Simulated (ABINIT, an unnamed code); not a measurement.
# AlGaP2 (zincblende [001] superlattice) (P-4m2): G0W0 on several meshes in ABINIT

Wanted: mesh dependence and cost of G0W0 for AlGaP2 (zincblende [001] superlattice) (P-4m2).

Main program and level: ABINIT 10.8.3; LDA and many-body steps on it, plane waves.

The structure was built from a prototype and need not be the compound's stable phase.

**1. The structure**

Symmetry: P-4m2, No. 115, tetragonal system. The conventional cell has a = 3.832 Å, b = 3.832 Å, c = 5.405 Å, α = 90.00°, β = 90.00°, γ = 90.00°. Ga has 4 P at 2.34 Å nearest. P has 2 Ga at 2.34 Å and 2 Al at 2.35 Å nearest. Al has 4 P at 2.35 Å nearest. It derives from GaP. Farther neighbours are not listed.

Structure file:

```cif
data_structure
_symmetry_space_group_name_H-M 'P 1'
_symmetry_Int_Tables_number 1
_cell_length_a 3.8318
_cell_length_b 3.8318
_cell_length_c 5.4048
_cell_angle_alpha 90.000
_cell_angle_beta 90.000
_cell_angle_gamma 90.000
_cell_volume 79.36
loop_
_atom_site_label
_atom_site_type_symbol
_atom_site_fract_x
_atom_site_fract_y
_atom_site_fract_z
_atom_site_occupancy
Ga1 Ga 0.00000 0.00000 0.12500 1
P2 P 0.50000 0.00000 0.37424 1
Al3 Al 0.50000 0.50000 0.62500 1
P4 P 0.00000 0.50000 0.87574 1
```

The structure was relaxed with LDA. The structure type comes from a generator and need not be one that this composition takes. The runs that relaxed it are not among those shown.

**2. Empty states on the mesh, 4×4×4 mesh, 317 bands**

This step: ABINIT 10.8.3; DFT, LDA, plane waves, norm-conserving pseudopotentials.

The sums over transitions need many empty states on a uniform mesh; this step solves for them.

File run.abi:

```
acell 3*1.0 Angstrom
rprim 
  3.831797478269 -0.000000000000 -0.000000000000
  -0.000000000000 3.831797478269 0.000000000000
  -0.000000000000 0.000000000000 5.404841216857
ntypat 3
znucl 31 15 13
natom 4
typat 1 2 3 2
xred 
  -0.000000000000 -0.000000000000 0.125000000000
  0.500000000000 -0.000000000000 0.374237784154
  0.500000000000 0.500000000000 0.625000000000
  -0.000000000000 0.500000000000 0.875739439871
pp_dirpath "pseudos"
pseudos "Ga.upf, P.upf, Al.upf"
ecut 45
ngkpt 4 4 4
nshiftk 1
shiftk 0 0 0
kptopt 1
chksymbreak 0
iscf -2
irdden 1
istwfk *1
nband 317
nbdbuf 28
tolwfr 1e-09
nstep 60
prtvol 0
indata_prefix "in"
outdata_prefix "out"
tmpdata_prefix "tmp"
```

Launch:

```bash
> OMP_NUM_THREADS=1 mpirun -n 4 abinit run.abi > log
```

Numbers of over 12 decimals in the logs are rounded to 6 here.

Log:

```text
.Version 10.8.3 of ABINIT. v10.8.2 released Aug 2026.

 Symmetries : space group Pm m 2 (# 25); Bravais oP (primitive ortho.)
[... echo of the input left out ...]
== DATASET  1 ==================================================================
-   mpi_nproc: 4, omp_nthreads: 1 (-1 if OMP is not activated)

--- !DatasetInfo
iteration_state: {dtset: 1, }
dimensions: {natom: 4, nkpt: 27, mband: 317, nsppol: 1, nspinor: 1, nspden: 1, mpw: 7774, }
cutoff_energies: {ecut:  45.0, pawecutdg:  -1.0, }
[...]
4.72649    4.73636    4.73637    4.75309    4.75452    4.75453    4.75492    4.76149
   4.79955    4.81369    4.81370    4.81571    4.82716    4.83215    4.84694    4.86818
   4.87143    4.87371    4.87461    4.87701    4.88369
 prteigrs : prtvol=0 or 1, do not print more k-points.

== END DATASET(S) ==============================================================
================================================================================

 -outvars: echo values of variables after computation  --------
            nband         317
             nkpt          27
          spgroup          25
 [... the other variables as echoed above ...]

 Calculation completed.
```

The job ended after 18 min (4 MPI ranks of Arm Neoverse V1, shared host; peak memory 1.4 GiB; 73 min of CPU time).

This step gave:

| Item | Value |
| --- | --- |
| gap | 1.439 eV |
| k of the valence top | 0, 0, 0 |
| k of the conduction bottom | 0.5, 0.5, 0 |
| least direct gap | 1.495 eV |
| k points computed | 27 |
| lowest point of the top converged band, above the valence top | 119.0694 eV |

On this mesh the gap is 1.439 eV.

The density comes from a self-consistent run that is not shown.

**3. Screening, 4×4×4 mesh, 128 bands, screening to 176.9 eV**

The RPA dielectric matrix is built and inverted for each q.

This step: RPA screening on LDA, plane waves, norm-conserving pseudopotentials.

run.abi: that of step 2 with these lines changed.

```diff
@@ -22,10 +22,11 @@
 chksymbreak 0
-iscf -2
-irdden 1
 istwfk *1
-nband 317
-nbdbuf 28
-tolwfr 1e-09
-nstep 60
-prtvol 0
+occopt 1
+irdwfk 1
+optdriver 3
+nband 128
+ecuteps 6.5
+inclvkb 2
+awtr 1
+symchi 1
 indata_prefix "in"
```

Log:

```text
.Version 10.8.3 of ABINIT. v10.8.2 released Aug 2026.

 Symmetries : space group Pm m 2 (# 25); Bravais oP (primitive ortho.)
[... echo of the input left out ...]
== DATASET  1 ==================================================================
-   mpi_nproc: 4, omp_nthreads: 1 (-1 if OMP is not activated)

--- !DatasetInfo
iteration_state: {dtset: 1, }
dimensions: {natom: 4, nkpt: 27, mband: 128, nsppol: 1, nspinor: 1, nspden: 1, mpw: 7774, }
cutoff_energies: {ecut:  45.0, pawecutdg:  -1.0, }
electrons: {nelect:   3.40000000E+01, charge:   0.00000000E+00, occopt:   1.00000000E+00, tsmear:   1.00000000E-02, }

 SCREENING: Calculation of the susceptibility and dielectric matrices

 Based on a program developped by R.W. Godby, V. Olevano, G. Onida, and L. Reining.
 Incorporated in ABINIT by V. Olevano, G.-M. Rignanese, and M. Torrent.
.Using double precision arithmetic ; gwpc =  8

[... cell and pseudopotentials left out ...]
--------------------------------------------------------------------------------

 ==== K-mesh for the wavefunctions ====
 Number of points in the irreducible wedge :    27
[... list of points left out ...]
 Together with  4 symmetry operations and time-reversal symmetry
 yields    64 points in the full Brillouin Zone.

 ==== Q-mesh for the screening function ====
 Number of points in the irreducible wedge :    27
[... list of points left out ...]
 Together with  4 symmetry operations and time-reversal symmetry
 yields    64 points in the full Brillouin Zone.

 setmesh: FFT mesh size selected  =    32x   32x   45
          total number of points  =        46080

 vcoul_init : cutoff-mode = AUXILIARY_FUNCTION
 q-points for optical limit:   1
     1)      0.000010    0.000020    0.000030

- screening: taking advantage of time-reversal symmetry
- Maximum band index for partially occupied states nbvw = 17
- Remaining bands to be divided among processors   nbcw = 111
- Number of bands treated by each node ~27

 Number of electrons calculated from density =   34.0000; Expected =   34.0000
 average of density, n =  0.063488
 r_s =    1.5550
 omega_plasma =   24.3054 [eV]

 calculating chi0 at frequencies [eV] :
  1    0.000000E+00    0.000000E+00
  2    0.000000E+00    2.430540E+01

--------------------------------------------------------------------------------
  q-point number  1        q = ( 0.000000, 0.000000, 0.000000) [r.l.u.]
--------------------------------------------------------------------------------
[... chi0 elements left out ...]
 For q-point:  0.000010 0.000020 0.000030
  dielectric constant =  11.0612
  dielectric constant without local fields =  12.3883

  Average fulfillment of the sum rule on Im[epsilon] for q-point    1 :     48.35  [%]
[... wings left out ...]
  q-point number  2        q = ( 0.250000, 0.000000, 0.000000) [r.l.u.]
--------------------------------------------------------------------------------
[... chi0 elements left out ...]
  Average fulfillment of the sum rule on Im[epsilon] for q-point    2 :     52.91  [%]

 [... 25 further q-points ...]
```

Elapsed: 13 min, on 4 MPI ranks; peak memory 4.4 GiB.

Numbers from this step:

* ε∞ with local fields, on this mesh, along the program's q direction: 11.06
* the same without local fields: 12.39
* plasma frequency: 24.31 eV
* plane waves in the screening matrix: 403

Local fields lower ε∞ by 11 %. On a Γ-centred mesh this coarse the value itself is usually too large, while a short band sum pulls it down.

**4. 4×4×4**

The self-energy is evaluated for the states that the input lists, and the levels follow from it, in one-shot runs by the linearised quasiparticle equation.

This step: G0W0 on LDA, plane waves, norm-conserving pseudopotentials.

run.abi: that of step 3 with these lines changed.

```diff
@@ -25,8 +25,17 @@
 irdwfk 1
-optdriver 3
+optdriver 4
 nband 128
+gwcalctyp 0
+ecutsigx 45
+symsigma 1
+nkptgw 2
+kptgw 
+  0.0000000000 0.0000000000 0.0000000000
+  0.5000000000 0.5000000000 0.0000000000
+bdgw 
+  16 19
+  15 19
 ecuteps 6.5
-inclvkb 2
-awtr 1
-symchi 1
+irdscr 1
+ppmodel 1
 indata_prefix "in"
```

Log:

```text
.Version 10.8.3 of ABINIT. v10.8.2 released Aug 2026.

 Symmetries : space group Pm m 2 (# 25); Bravais oP (primitive ortho.)
[... echo of the input left out ...]
== DATASET  1 ==================================================================
-   mpi_nproc: 4, omp_nthreads: 1 (-1 if OMP is not activated)

--- !DatasetInfo
iteration_state: {dtset: 1, }
dimensions: {natom: 4, nkpt: 27, mband: 128, nsppol: 1, nspinor: 1, nspden: 1, mpw: 7774, }
cutoff_energies: {ecut:  45.0, pawecutdg:  -1.0, }
electrons: {nelect:   3.40000000E+01, charge:   0.00000000E+00, occopt:   1.00000000E+00, tsmear:   1.00000000E-02, }

 SIGMA: Calculation of the GW corrections

 Based on a program developped by R.W. Godby, V. Olevano, G. Onida, and L. Reining.
 Incorporated in ABINIT by V. Olevano, G.-M. Rignanese, and M. Torrent.
.Using double precision arithmetic ; gwpc =  8

[... cell and pseudopotentials left out ...]
--------------------------------------------------------------------------------

 ==== K-mesh for the wavefunctions ====
 Number of points in the irreducible wedge :    27
[... list of points left out ...]
 Together with  4 symmetry operations and time-reversal symmetry
 yields    64 points in the full Brillouin Zone.

 ==== Q-mesh for screening function ====
 Number of points in the irreducible wedge :    27
[... list of points left out ...]
 Together with  4 symmetry operations and time-reversal symmetry
 yields    64 points in the full Brillouin Zone.

 vcoul_init : cutoff-mode = AUXILIARY_FUNCTION
 q-points for optical limit:   1
     1)      0.000010    0.000020    0.000030
 setmesh: FFT mesh size selected  =    45x   45x   64
          total number of points  =       129600

 Number of electrons calculated from density =   34.0000; Expected =   34.0000
 average of density, n =  0.063488
 r_s =    1.5550
 omega_plasma =   24.3054 [eV]

 === KS Band Gaps ===
  >>>> For spin  1
   Minimum direct gap =   1.4953 [eV], located at k-point      :   0.0000  0.0000  0.0000
   Fundamental gap    =   1.4395 [eV], Top of valence bands at :   0.0000  0.0000  0.0000
                                       Bottom of conduction at :   0.5000  0.5000  0.0000
 SIGMA fundamental parameters:
 PLASMON POLE MODEL  1
 number of plane-waves for SigmaX                 7731
 number of plane-waves for SigmaC and W            403
 number of plane-waves for wavefunctions          7731
 number of bands                                   128
 number of independent spin polarizations            1
 number of spinorial components                      1
 number of k-points in IBZ                          27
 number of q-points in IBZ                          27
 number of symmetry operations                       4
 number of k-points in BZ                           64
 number of q-points in BZ                           64
 number of frequencies for dSigma/dE                 9
 frequency step for dSigma/dE [eV]                0.25
 number of omega for Sigma on real axis              0
 max omega for Sigma on real axis  [eV]           0.00
 zcut for avoiding poles [eV]                     0.10

 EPSILON^-1 parameters (SCR file):
 dimension of the eps^-1 matrix on file            403
 dimension of the eps^-1 matrix used               403
 number of plane-waves for wavefunctions          7731
 number of bands                                   128
 number of q-points in IBZ                          27
 number of frequencies                               2
 number of real frequencies                          1
 number of imag frequencies                          1

 matrix elements of self-energy operator (all in [eV])

 Perturbative Calculation

--- !SelfEnergy_ee
iteration_state: {dtset: 1, }
kpoint     : [   0.000,    0.000,    0.000, ]
spin       : 1
KS_gap     :    1.495
QP_gap     :    2.316
Delta_QP_KS:    0.821
data: !SigmaeeData |
     Band     E0 <VxcDFT>   SigX SigC(E0)      Z dSigC/dE  Sig(E)    E-E0       E
       16   4.796 -12.580 -14.635   1.332   0.774  -0.292 -13.140  -0.559   4.236
       17   4.796 -12.580 -14.635   1.332   0.774  -0.292 -13.140  -0.560   4.237
       18   6.291  -9.593  -5.643  -3.622   0.798  -0.253  -9.331   0.261   6.553
       19   6.525 -11.318  -6.997  -3.635   0.793  -0.261 -10.774   0.544   7.069

--- !SelfEnergy_ee
iteration_state: {dtset: 1, }
kpoint     : [   0.500,    0.500,    0.000, ]
spin       : 1
KS_gap     :    3.850
QP_gap     :    4.856
Delta_QP_KS:    1.006
data: !SigmaeeData |
     Band     E0 <VxcDFT>   SigX SigC(E0)      Z dSigC/dE  Sig(E)    E-E0       E
       15   2.327 -11.480 -14.308   2.048   0.764  -0.309 -12.076  -0.596   1.731
       16   2.327 -11.480 -14.308   2.048   0.764  -0.309 -12.076  -0.596   1.731
       17   2.386 -10.990 -14.055   2.101   0.762  -0.312 -11.725  -0.735   1.650
       18   6.236  -9.313  -5.401  -3.574   0.801  -0.248  -9.042   0.271   6.506
       19   6.236  -9.313  -5.401  -3.574   0.801  -0.248  -9.042   0.271   6.506

== END DATASET(S) ==============================================================
================================================================================

 -outvars: echo values of variables after computation  --------
           etotal      0.0000000000E+00
            nband         128
             nkpt          27
          spgroup          25
 [... the other variables as echoed above ...]

 Calculation completed.
```

Run time: 70 s. Hardware: 4 MPI ranks; peak memory 4.2 GiB.

This step gave:

```
G0W0 gap on the points computed              : 2.269 eV
starting gap on the mesh                     : 1.439 eV
k of the valence top                         : 0, 0, 0
k of the conduction bottom                   : 0.5, 0.5, 0
Z at the valence top                         : 0.774
Z at the conduction bottom                   : 0.801
least direct G0W0 gap on the computed points : 2.316 eV
```

The gap on the mesh goes from 1.44 eV to 2.27 eV, a correction of +0.83 eV.

**5. Empty states on the mesh, 2×2×2 mesh, 140 bands**

This step: DFT, LDA, plane waves, norm-conserving pseudopotentials.

run.abi: that of step 4 with these lines changed.

```diff
@@ -17,3 +17,3 @@
 ecut 45
-ngkpt 4 4 4
+ngkpt 2 2 2
 nshiftk 1
@@ -22,20 +22,10 @@
 chksymbreak 0
+iscf -2
+irdden 1
 istwfk *1
-occopt 1
-irdwfk 1
-optdriver 4
-nband 128
-gwcalctyp 0
-ecutsigx 45
-symsigma 1
-nkptgw 2
-kptgw 
-  0.0000000000 0.0000000000 0.0000000000
-  0.5000000000 0.5000000000 0.0000000000
-bdgw 
-  16 19
-  15 19
-ecuteps 6.5
-irdscr 1
-ppmodel 1
+nband 140
+nbdbuf 12
+tolwfr 1e-09
+nstep 60
+prtvol 0
 indata_prefix "in"
```

Log:

```text
.Version 10.8.3 of ABINIT. v10.8.2 released Aug 2026.

 Symmetries : space group Pm m 2 (# 25); Bravais oP (primitive ortho.)
[... echo of the input left out ...]
== DATASET  1 ==================================================================
-   mpi_nproc: 4, omp_nthreads: 1 (-1 if OMP is not activated)

--- !DatasetInfo
iteration_state: {dtset: 1, }
dimensions: {natom: 4, nkpt: 8, mband: 140, nsppol: 1, nspinor: 1, nspden: 1, mpw: 7774, }
cutoff_energies: {ecut:  45.0, pawecutdg:  -1.0, }
[...]
2.37089    2.37093    2.37792    2.42723    2.42803    2.42804    2.46756    2.47653
   2.49729    2.49729    2.55144    2.56085    2.60248    2.60496    2.70076    2.70742
   2.70749    2.71365    2.74533    2.74662
 prteigrs : prtvol=0 or 1, do not print more k-points.

== END DATASET(S) ==============================================================
================================================================================

 -outvars: echo values of variables after computation  --------
            nband         140
             nkpt           8
          spgroup          25
 [... the other variables as echoed above ...]

 Calculation completed.
```

Elapsed: 91 s, on 4 MPI ranks; peak memory 0.47 GiB; 6 min of CPU time.

This step gave:

```yaml
gap: 1.439 eV
k_of_the_valence_top: 0, 0, 0
k_of_the_conduction_bottom: 0.5, 0.5, 0
least_direct_gap: 1.495 eV
k_points_computed: 8
lowest_point_of_the_top_converged_band_above_the_valence_top: 62.1244 eV
```

On this mesh the gap is 1.439 eV.

(Part 1 of 2 ends here.)

[Paths, hosts, dates, memory and timing lines, banners, echoed tables and standing remarks are left out of the program output.]

[Logs are printed without paths, hosts, clocks, repeated set-up lines and the standing remarks that a program may print on its own settings, such as how far it seeks lower states.]

[Runs of the session that timed out or met a known fault of the program may be left out.]

[Hosts, paths, dates, database ids (printed as entryN), source tags and the programs' standing remarks are cut or masked in the printed files.]

[G0W0 gaps are taken among the corrected bands and points alone; a level outside them can change the order at an edge.]

[Where the unnamed code stands beside ABINIT at settings called matched, ABINIT's density can come from a denser mesh and the files from another edition; pairs whose starting gaps differed by over 0.03 eV were left out, so agreement reads better than it is.]
